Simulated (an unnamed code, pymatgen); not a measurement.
# From a powder pattern to the unit cell

Radiation: neutrons of λ = 1.622 Å. One phase. Its formula is HAuS2.

Calculated pattern (pymatgen): kinematic powder neutron diffraction, constant wavelength, bound coherent scattering lengths of natural elements, Lorentz factor 1/(sin² θ cos θ), nuclear scattering alone, isotropic B of 1.09 Å² (Au), 1.86 Å² (S) and 2.54 Å² (H). Listed are lines of intensity 2 or more between 1° and 35°.

```csv
2θ (°),I
16.238,100.0
21.356,3.3
22.768,2.6
25.673,8.4
25.988,16.5
27.946,27.7
28.773,2.8
29.093,6.3
29.958,13.1
32.193,42.1
```

Q: What are the crystal system, the lattice parameters and the possible space groups?

A cell with triclinic axes accounts for every line: 1/d² = h²a*² + k²b*² + l²c*² + 2kl b*c* cos α* + 2hl a*c* cos β* + 2hk a*b* cos γ*. Least squares over the listed lines gives a*² = 0.050563, b*² = 0.030325, c*² = 0.025392, 2b*c* cos α* = 0.003518, 2a*c* cos β* = 0.000912 and 2a*b* cos γ* = 0.015026 Å⁻².

```
2θ (°)  1/d² obs     hkl  1/d² calc
16.238   0.03033     010    0.03032
21.356   0.05220  0 1 -1    0.05220
22.768   0.05924     011    0.05924
25.673   0.07505  1 0 -1    0.07504
25.988   0.07687     101    0.07687
27.946   0.08865  1 -1 1    0.08865
28.773   0.09386  -1 1 1    0.09386
29.093   0.09591     110    0.09591
29.958   0.10157     002    0.10157
32.193   0.11687  1 1 -1    0.11688
```

Cell: a = 4.5314 Å, b = 5.8625 Å, c = 6.2882 Å, α = 93.56°, β = 90.03°, γ = 101.04°; volume 163.6 Å³. Any other cell of this lattice indexes as well.

In the true structure no condition holds for general hkl: the lattice is primitive. The space group sets no further condition on zones or rows. Absences alone leave P1 and P-1; intensities must choose among them.

In the model, 2 formula units of HAuS2 fill the cell, 20.5 Å³ a site, density 5.32 g/cm³.

Structure used (HAuS2, P-1 (no. 2)):

| site | atom | x | y | z |
| --- | --- | --- | --- | --- |
| 1h | Au | 1/2 | 1/2 | 1/2 |
| 1c | Au | 0 | 1/2 | 0 |
| 2i | S | 0.9009 | 0.7259 | 0.3135 |
| 2i | S | 0.3144 | 0.2881 | 0.1765 |
| 2i | H | 0.9127 | 0.8783 | 0.7472 |

The structure is made up (other elements in a known structure type) and was relaxed with DFT (PBE) in that symmetry; it need not be stable.

Measured cost of the runs behind these results (HAuS2), all on 4 threads of Intel Xeon Platinum 8559C (Emerald Rapids), shared host:

| program | run | level | atoms | k-mesh | cutoff | wall time |
| --- | --- | --- | --- | --- | --- | --- |
| pymatgen | neutron powder pattern | – | – | – | – | 1.1 s |
| unnamed code | cell relaxation | PBE | 8 | 6×5×4 | 420 eV | 77 s |

[Logs are printed without paths, hosts, clocks, repeated set-up lines and the standing remarks that a program may print on its own settings, such as how far it seeks lower states.]

[A formula made up here can match a known compound.]
